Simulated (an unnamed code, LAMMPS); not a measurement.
# Liquid dimethylformamide at 298 K (108 atoms): a short ab initio trajectory, part 2 of 2

Aim: follow liquid dimethylformamide at 298 K (108 atoms) for a short time with forces from DFT, then look at structure and electrons in the last frame.

unnamed code; Kohn-Sham DFT, PBEsol, PAW (set soft_2), plane waves.

The cell: 27 C, 9 N, 9 O and 63 H. The network of contacts between molecules at the start is that of the classical potential that made the cell. The functional has no dispersion term. The density was typed from a rule of thumb and may lie off the real one at this temperature. The Brillouin zone is sampled at Γ only, in a cell whose shortest periodic width is 10 Å.

So far, density (g/cm³): step 5 (structure statistics late in the run) 0.945.

**6. Single point at the last frame**

The last frame is solved once more, with the analyses that the dynamics left out.

File input.yaml:

```yaml
crystal:
  lattice:
    - [10.49648, 0.0, 0.0]
    - [0.0, 10.49648, 0.0]
    - [0.0, 0.0, 10.49648]
  atoms:
    - { symbol: C, position: [0.29734, 0.24963, 0.75304] }
    - { symbol: "N", position: [0.22557, 0.13374, 0.77868] }
    - { symbol: C, position: [0.16374, 0.11451, 0.90928] }
    - { symbol: C, position: [0.20156, 0.05359, 0.67832] }
    - { symbol: O, position: [0.12079, 0.96606, 0.6905] }
    - { symbol: H, position: [0.3654, 0.26152, 0.83141] }
    - { symbol: H, position: [0.35217, 0.23342, 0.66222] }
    - { symbol: H, position: [0.2429, 0.34204, 0.74136] }
    - { symbol: H, position: [0.22155, 0.1647, 0.9815] }
    - { symbol: H, position: [0.05911, 0.15334, 0.91166] }
    - { symbol: H, position: [0.1611, 0.0112, 0.93705] }
    - { symbol: H, position: [0.26283, 0.07567, 0.59131] }
    - { symbol: C, position: [0.51187, 0.9709, 0.04784] }
    - { symbol: "N", position: [0.47438, 0.9755, 0.18485] }
    - { symbol: C, position: [0.56632, 0.02868, 0.27049] }
    - { symbol: C, position: [0.35773, 0.96709, 0.22383] }
    - { symbol: O, position: [0.31991, 0.98391, 0.33318] }
    - { symbol: H, position: [0.54062, 0.07721, 0.02033] }
    - { symbol: H, position: [0.59766, 0.90298, 0.03749] }
    - { symbol: H, position: [0.43933, 0.92247, 0.99386] }
    - { symbol: H, position: [0.60777, 0.1249, 0.23827] }
    - { symbol: H, position: [0.51312, 0.03847, 0.36136] }
    - { symbol: H, position: [0.64353, 0.95965, 0.28842] }
    - { symbol: H, position: [0.29241, 0.95076, 0.14554] }
    - { symbol: C, position: [0.49776, 0.61373, 0.37415] }
    - { symbol: "N", position: [0.43963, 0.52383, 0.28109] }
    - { symbol: C, position: [0.4415, 0.39081, 0.312] }
    - { symbol: C, position: [0.39241, 0.56499, 0.17321] }
    - { symbol: O, position: [0.3438, 0.4976, 0.08978] }
    - { symbol: H, position: [0.59919, 0.5896, 0.38028] }
    - { symbol: H, position: [0.47981, 0.70829, 0.33626] }
    - { symbol: H, position: [0.44358, 0.60914, 0.46732] }
    - { symbol: H, position: [0.5088, 0.37616, 0.39802] }
    - { symbol: H, position: [0.34643, 0.34227, 0.34075] }
    - { symbol: H, position: [0.4762, 0.33799, 0.2248] }
    - { symbol: H, position: [0.4011, 0.67051, 0.15617] }
    - { symbol: C, position: [0.14254, 0.34549, 0.4278] }
    - { symbol: "N", position: [0.01227, 0.34842, 0.47078] }
    - { symbol: C, position: [0.9759, 0.27797, 0.58711] }
    - { symbol: C, position: [0.92487, 0.43844, 0.434] }
    - { symbol: O, position: [0.82166, 0.45295, 0.4867] }
    - { symbol: H, position: [0.17006, 0.42776, 0.36707] }
    - { symbol: H, position: [0.20687, 0.34325, 0.51363] }
    - { symbol: H, position: [0.16216, 0.25361, 0.37731] }
    - { symbol: H, position: [0.87276, 0.26264, 0.57963] }
    - { symbol: H, position: [0.01987, 0.18344, 0.56828] }
    - { symbol: H, position: [0.00483, 0.32032, 0.67304] }
    - { symbol: H, position: [0.94637, 0.49086, 0.33895] }
    - { symbol: C, position: [0.36816, 0.77014, 0.80716] }
    - { symbol: "N", position: [0.30773, 0.67628, 0.73268] }
    - { symbol: C, position: [0.26621, 0.56766, 0.80674] }
    - { symbol: C, position: [0.25794, 0.70363, 0.61447] }
    - { symbol: O, position: [0.19169, 0.61922, 0.55874] }
    - { symbol: H, position: [0.37034, 0.86049, 0.75968] }
    - { symbol: H, position: [0.32537, 0.78004, 0.90133] }
    - { symbol: H, position: [0.4683, 0.74478, 0.81508] }
    - { symbol: H, position: [0.20674, 0.5083, 0.74967] }
    - { symbol: H, position: [0.34722, 0.49904, 0.82219] }
    - { symbol: H, position: [0.23279, 0.59311, 0.90226] }
    - { symbol: H, position: [0.29358, 0.79084, 0.57427] }
    - { symbol: C, position: [0.73884, 0.44292, 0.06698] }
    - { symbol: "N", position: [0.86067, 0.38065, 0.05271] }
    - { symbol: C, position: [0.96949, 0.46349, 0.03334] }
    - { symbol: C, position: [0.87656, 0.27424, 0.11833] }
    - { symbol: O, position: [0.97325, 0.20942, 0.13965] }
    - { symbol: H, position: [0.65687, 0.38074, 0.08362] }
    - { symbol: H, position: [0.73279, 0.51016, 0.15706] }
    - { symbol: H, position: [0.72339, 0.51767, 0.98916] }
    - { symbol: H, position: [0.9742, 0.50965, 0.94039] }
    - { symbol: H, position: [0.95646, 0.54224, 0.10502] }
    - { symbol: H, position: [0.06112, 0.40858, 0.04617] }
    - { symbol: H, position: [0.78571, 0.23913, 0.15992] }
    - { symbol: C, position: [0.77441, 0.14905, 0.83691] }
    - { symbol: "N", position: [0.7271, 0.12578, 0.70807] }
    - { symbol: C, position: [0.77668, 0.01482, 0.64454] }
    - { symbol: C, position: [0.61971, 0.18269, 0.66396] }
    - { symbol: O, position: [0.55614, 0.15072, 0.57283] }
    - { symbol: H, position: [0.7508, 0.07455, 0.91041] }
    [... 24 atom lines left out ...]
    - { symbol: H, position: [0.98121, 0.9103, 0.44814] }
    - { symbol: H, position: [0.08025, 0.02469, 0.38153] }
    - { symbol: H, position: [0.01905, 0.69557, 0.35506] }
    - { symbol: H, position: [0.12449, 0.71296, 0.2137] }
    - { symbol: H, position: [0.17428, 0.77849, 0.36143] }
    - { symbol: H, position: [0.96029, 0.00018, 0.12913] }
kpoints:
  mp_grid: { grid: [1, 1, 1] }
hamiltonian:
  xc: pbesol
scf:
  occupations: { method: gaussian, width: 0.025 }
output:
  forces: true
  stress: true
  populations: true
  dos:
    method: { smearing: { sigma: 0.1 } }
    de: 0.1
    projected: { site_lists: { C: [C], H: [H], "N": ["N"], O: [O] } }
  eigenvalues: true
  write_density: true
  write_potential: true
  volumetric_format: npy
  elf: true
```

Run with:

```sh
> dft run input.yaml --threads 4 --pin off --max-ram 8192MiB --backend cpu --events-out ev --progress --plain --runs-dir out
```

It took 11 s on 4 threads of Arm Neoverse V2, shared host; peak memory 1.2 GiB.

The program notes that the exchange-correlation potential is rough where the density is thin.

Read from the output:

- free energy: -16105.3478 eV
- free energy per atom: -149.1236 eV/atom
- SCF cycles: 11
- pressure: -0.7865 GPa
- r.m.s. force component: 0.9111 eV/Å
- longest force: 4.357 eV/Å
- Fermi energy: 1.222 eV
- gap (highest filled to lowest empty level): 3.979 eV
- spilling of the projection: 0.01313

Neighbours are counted within 1.34 Å (H-C), 1.79 Å (C-N), 1.68 Å (C-O), the cutoffs taken from the dynamics.

Length of the force by element and coordination:

```csv
element,coordination,atoms,mean length of the force (eV/Å),spread,least,most
C,all,27,2.05,1.03,0.364,4.36
C,3,9,2.49,0.886,1.42,4.36
C,4,18,1.84,1.03,0.364,3.83
H,all,63,0.892,0.459,0.203,2.27
N,all,9,2.00,0.949,0.696,3.91
O,all,9,1.27,0.683,0.275,2.34
```

Löwdin charges by element and coordination (they lack the spilled electrons, 0.033 e an atom on average):

```csv
element,coordination,atoms,mean charge (e),spread,least,most
C,all,27,-0.143,0.303,-0.387,0.305
C,3,9,0.284,0.018,0.246,0.305
C,4,18,-0.357,0.0143,-0.387,-0.331
H,all,63,0.191,0.0243,0.123,0.237
N,all,9,-0.0612,0.0093,-0.078,-0.0502
O,all,9,-0.453,0.0208,-0.492,-0.419
```

States in the cell by windows of 1 eV, zero at the Fermi level; the larger projections on atomic orbitals stand beside the total:

```csv
from (eV),to (eV),total,C p,H s,O p,N p
-10,-9,13.9,6.7,2.9,0.9,2.4
-9,-8,26.8,11.8,4.5,2.5,5.9
-8,-7,14.8,5.6,2.3,2.5,2.8
-7,-6,44.9,21.3,11.5,7.6,2.6
-6,-5,43.7,22.4,10.5,8.1,1.6
-5,-4,0.0,0.0,0.0,0.0,0.0
-4,-3,1.7,0.1,0.2,0.8,0.5
-3,-2,32.8,1.7,4.0,18.2,8.0
-2,-1,1.6,0.1,0.2,0.5,0.6
-1,1,0.0,0.0,0.0,0.0,0.0
1,2,0.7,0.3,0.1,0.1,0.1
2,3,19.2,8.4,2.3,3.5,2.1
3,4,15.1,2.6,4.7,0.3,0.5
4,5,25.3,4.6,7.3,0.3,0.6
```

Between -23 and -10 eV lie 90 more states.

The levels nearest the highest filled one (over half full), pooled over k-points and spins:

```csv
level less the highest filled one (eV),occupation
-0.422,2
-0.343,2
-0.336,2
-0.259,2
-0.208,2
0,2
3.98,0
4.13,0
4.17,0
4.33,0
4.37,0
4.38,0
```

Valence density in the ab plane at fractional z = 0.037, with atoms of C and H and N and O within 0.2 Å of it. It is the smooth field of the valence electrons, not physical close to the nuclei.

Ten steps, logarithmic in the rise over the least value, from '_' (0.0 e/Å³) to '@' (5.9 e/Å³), each cell a mean:
```
::--::::..__________..::++**######++--..______________..::
++****==::..________..--++**######**++::______________..--
##@@@@##==..________..::--====++++**==::..____________::==
%%@@@@##==..__________....::::::----::......__________::==
++####++--..______________________....::::::..________..--
::----::..__________________________..::----::..________..
__....______________________________....::::....__________
______________________________________........____________
__________________________________________________________
..______________..::::::..______________......______..::::
--::..________..--++++==::..__________::--==--::....--====
++==::..______::++####**--..________..--++**++--::--==****
##++==::______::==**##++--..________::==**##**++==++**####
####**--..____..::====--::________..--++**####**##########
++**++--..________......__________..--++++++**##%%%%%%**++
::--::..__________________________..::------==**%%%%##==--
....________________________________........::==++**++--::
::..________________________________________..::--====--::
::....____......____________________________....::--------
::........::--::..______________________________....::::::
....__....::--::..________..::::::..________________......
______......::..________..::==++++--..____________________
________......__________::--++****==..____________________
............__________..--++**##**==::..______________....
```
Columns run along a (10.5 Å), rows up along b (10.5 Å). Atoms in or near the plane, at fractional coordinates: C at (0.51, 0.97), H at (0.54, 0.08), H at (0.60, 0.90), N at (0.86, 0.38), C at (0.97, 0.46), H at (0.06, 0.41), O at (0.06, 0.86).

Electrostatic potential energy in the ab plane at fractional z = 0.037, with atoms of C and H and N and O within 0.2 Å of it. With pseudopotentials it is smooth inside the atoms' cores, unlike the true potential.

Values in eV, 13 rows by 16 columns, each cell a mean:
```
  1   2   5   4   4   3   0 -22 -37 -17   0   4   5   5   4   3
-30 -32   2   5   4   4   2  -1  -2 -17  -3   5   5   5   5   3
 -8  -9   5   5   4   4   4   4   4   4   5   6   6   5   5   4
  6   6   6   5   5   4   4   4   5   6   6   6   5   5   5   5
  5   5   5   5   5   5   5   5   5   5   5   5   5   4   4   4
  2   4   5   5   6   2   4   5   5   5   4   2   2   3   2   0
-18   2   4   6   4 -14  -1   5   5   4   1 -17 -16  -1 -10 -34
-21 -18   3   5   6   5   6   5   5   3  -2 -24 -25 -29 -29 -26
  2   1   4   5   5   6   5   5   4   3   1   1  -1 -23 -20   0
  5   5   5   4   4   5   5   4   4   4   3   3   3  -1  -2   3
  5   5   4   1   2   4   4   4   3   3   4   4   4   3   3   4
  5   5   4   3   3   4   4   3 -13  -4   3   4   4   4   5   5
  4   5   4   4   4   4   3  -8 -25  -5   4   4   4   4   4   4
```
Columns run along a (10.5 Å; values clipped at the 3rd and 97th percentile), rows up along b (10.5 Å). Atoms in or near the plane, at fractional coordinates: C at (0.51, 0.97), H at (0.54, 0.08), H at (0.60, 0.90), N at (0.86, 0.38), C at (0.97, 0.46), H at (0.06, 0.41), O at (0.06, 0.86).

Mean Löwdin charges: C -0.14, H +0.19, N -0.06, O -0.45 e (they miss 1.3 % of the electrons, so they add up to more than the cell's charge). The largest share in the top eV of filled states is O p (55 % of the projected weight), and in the lowest eV of empty states C p (49 % of the projected weight).

Local excerpt of 8 atoms (numbers count through the whole input) about C52, which bears the longest force; x, y, z are measured from there.

```csv
atom,x,y,z,distance (Å),bonds,Löwdin charge (e),Fx,Fy,Fz (eV/Å)
C52,0.00,0.00,0.00,0.00,3,0.27,-0.90,-4.18,0.85
H60,0.37,0.92,-0.42,1.08,1,0.18,0.03,1.05,-0.49
O53,-0.70,-0.89,-0.58,1.27,1,-0.47,1.08,2.05,0.35
N50,0.52,-0.29,1.24,1.38,3,-0.05,-1.56,0.21,-0.43
C49,1.16,0.70,2.02,2.43,4,-0.37,1.20,0.16,-0.01
C51,0.09,-1.43,2.02,2.47,4,-0.37,1.85,-0.62,-0.34
H54,1.18,1.65,1.52,2.53,1,0.21,-0.32,0.97,-0.49
H57,-0.54,-2.05,1.42,2.55,1,0.20,-1.36,-0.08,-0.52
```

The column of bonds counts only the pairs H-C within 1.34 Å, C-N within 1.79 Å, C-O within 1.68 Å; other neighbours, such as metal atoms beside each other in a compound, aren't counted, and periodic images can show an atom twice.

**7. A run with a doubtful setting**

A doubtful change is made on purpose, to see how the program answers.

input.yaml, the sections that differ from step 6:

```yaml
scf:
  occupations: { method: gaussian, width: 0.025 }
  max_iter: 50
output:
  forces: true
accuracy: [1, 2]
# crystal, kpoints, hamiltonian: as in step 6
```

The job ended after 0.02 s (4 threads; peak memory 0.022 GiB).

The input was rejected at the start.

The program's message: “Error: YAML parse error: error: line 124 column 11: expected string scalar”

The fault in the input: a value that the key doesn't take (accuracy = [1, 2]). The fix is to take out accuracy.

**8. What came out**

```yaml
mean_temperature_second_half: 300.4 K
temperature_swing_second_half: 16.11 K
free_energy_per_atom: -149.1236 eV/atom
pressure: -0.7865 GPa
r_m_s_force_component: 0.9111 eV/Å
spacing_of_highest_filled_and_lowest_empty_level: 3.979 eV
wall_time_of_the_3_dft_runs: 21 min
```

Over the second half of 200 fs the temperature averages 300 K with swings of 16 K r.m.s. The run spans 0.20 ps, too short for its means to be equilibrium values. Counting bonds as in the table, 67 % of C atoms have 4, all H atoms have 1, all N atoms have 3 and all O atoms have 1 bonded neighbour. The highest filled and lowest empty levels differ by 3.98 eV (at Γ alone); a semilocal functional tends to put such gaps too low. In a disordered cell it changes from sample to sample and from frame to frame.

**Limits.** The network of contacts between molecules at the start is that of the classical potential that made the cell; DFT moved the atoms only locally, and no bond changed. The pressure of a single frame lacks the kinetic term, about 0.39 GPa here.

[Logs are printed without paths, hosts, clocks, repeated set-up lines and the standing remarks that a program may print on its own settings, such as how far it seeks lower states.]

[Hosts, paths, dates, database ids (printed as entryN), source tags and the programs' standing remarks are cut or masked in the printed files.]
